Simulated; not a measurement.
# 2H-MoTe2 bilayer, 2H (AA'): gap against applied field, fitted and tested on a withheld row

System: 2H-MoTe2 bilayer, 2H (AA'), 4 Te and 2 Mo in the cell. Cell as run: a = 3.500, b = 3.500, c = 28.485 Å, angles 90.0, 90.0, 120.0°, 6 atoms. From the study “2H-MoTe2 bilayer (2H stacking) in a perpendicular field”.

Method: plane-wave DFT, PBE-D3(BJ), built-in PAW; response to a field along the normal, atoms held. The program's warnings: xc potential rough in thin density. Semilocal functionals give gaps that are too small, and excitons are not included. Spin-orbit coupling is left out, which matters for the bands of elements this heavy.

The smaller of the gaps on the path and on the k-mesh, counted as 0 under 0.03 eV.

The table, with one value held back:

| applied field (V/Å) | gap (eV) |
| --- | --- |
| -0.4 | ? |
| -0.3 | 0.8128 |
| -0.2 | 0.8224 |
| -0.1 | 0.8283 |
| -0.05 | 0.8298 |
| 0 | 0.8303 |
| 0.05 | 0.8298 |
| 0.1 | 0.8283 |
| 0.2 | 0.8224 |
| 0.3 | 0.8128 |
| 0.4 | 0.7997 |

Q: Fit the rows given and predict the gap at applied field = -0.4 V/Å.

**Law.** A field shifts band edges to first order where they sit on different layers and to second order through mixing, so the gap is fitted as a parabola in the field. In symbols, E_g = c0 + c1 F + c2 F², with gap in eV.

**Fit.** Least squares on 10 rows gives c0 = 0.830208, c1 = 2.3452e-4 and c2 = -0.192308.

```csv
applied field (V/Å),computed,fit,computed − fit
-0.3,0.8128,0.81283,-0.00003
-0.2,0.8224,0.82247,-0.00007
-0.1,0.8283,0.82826,0.00004
-0.05,0.8298,0.82972,0.00008
0,0.8303,0.83021,0.00009
0.05,0.8298,0.82974,0.00006
0.1,0.8283,0.82831,-0.00001
0.2,0.8224,0.82256,-0.00016
0.3,0.8128,0.81297,-0.00017
0.4,0.7997,0.79953,0.00017
```

The linear term is 2.3e-4 eV per V/Å and the quadratic one -0.192 eV per (V/Å)².

**Prediction.** At applied field = -0.4 V/Å the law predicts 0.79934 eV. The computed value is 0.7997 eV, 0.00036 above the prediction (under 0.1 % of it). The row lies beyond the fitted rows, so this is an extrapolation. The miss is 3.4 times the rms residual of the fit, 0.00010.

Measured cost of this study's runs, whether or not they are used above (PBE-D3(BJ), Te2Mo, 6 atoms, k-mesh 18×18×1, cutoff 420 eV), all on 4 threads of AMD EPYC 9R14 (Zen 4), shared host:

| run | runs | wall time |
| --- | --- | --- |
| SCF, bands and DOS | 1 | 20 s |
| SCF and bands | 10 | 20 to 23 s each |

[Logs are printed without paths, hosts, clocks, repeated set-up lines and the standing remarks that a program may print on its own settings, such as how far it seeks lower states.]

[Hosts, paths, dates, database ids (printed as entryN), source tags and the programs' standing remarks are cut or masked in the printed files.]

[Maps of the electrostatic potential energy from the program leave out the sawtooth potential of an applied field or a dipole correction, so their vacuum need not be flat; planar profiles and work functions include it.]
